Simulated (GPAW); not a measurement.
Entries from a set of simulations; values are calculated unless marked as measured.

## Settings that the conductance of a Zr chain with one Au atom in line needs

The cell holds 13 atoms: 12 Zr and 1 Au. Its edges and angles: a = 9.000 Å, b = 9.000 Å, c = 33.582 Å, α = 90.0°, β = 90.0°, γ = 90.0°. Regions: left lead, 6 atoms (6 Zr); channel, 1 atom (1 Au); right lead, 6 atoms (6 Zr). Vacuum lies along a and b. The structure is stacked along c, and the current runs across the ab planes.

- method: GPAW LCAO, PAW setups; Landauer transmission from Green's functions with principal layers (ASE), zero bias (and 1 further level or step)
- program: GPAW 26.7.0
- settings of one run: szp(dzp) basis, LDA, grid spacing 0.2 Å, smearing width 0.1 eV, energies (-2, 2, 0.05) eV, broadening 0.0001 eV, 1×1×3 SCF mesh, 11 k-points along the leads, period 10.4 Å, temperature 300 K, bias (0.1, 0.2, 0.5, 1, 1.5, 2) V
- cost: 17 runs, 22 min in all on 1 thread of Arm Neoverse V2, shared host (the runs of this entry)
- notes: The geometry was built from estimated bond lengths and not relaxed, so the numbers describe this model structure. The run had no spin polarisation, so a magnetic state, which chains and small molecules with open shells often have, wasn’t tested. Spin-orbit coupling is left out, which matters for the heavy atoms here. The currents use the zero-bias T(E) throughout, which holds only while the bias is small against the distance to the nearest feature.
- conductance at the base settings: 2.09 G₀
- range over the k-points along the junction cell (1 to 6): 2.09 to 2.12 G₀
- range over the grid spacing (0.14 to 0.3 Å): 2.09 to 2.09 G₀
- range over the broadening (1.0e-6 to 0.05 eV): 1.06 to 2.09 G₀
- range over the density threshold (1.0e-6 to 0.1): 2.07 to 2.09 G₀

At the base settings the conductance, averaged at 300 K, is 2.09 G₀. In the k-points along the junction cell, no value tried moves the conductance by 3 %.

[Hosts, paths, dates, database ids (printed as entryN), source tags and the programs' standing remarks are cut or masked in the printed files.]
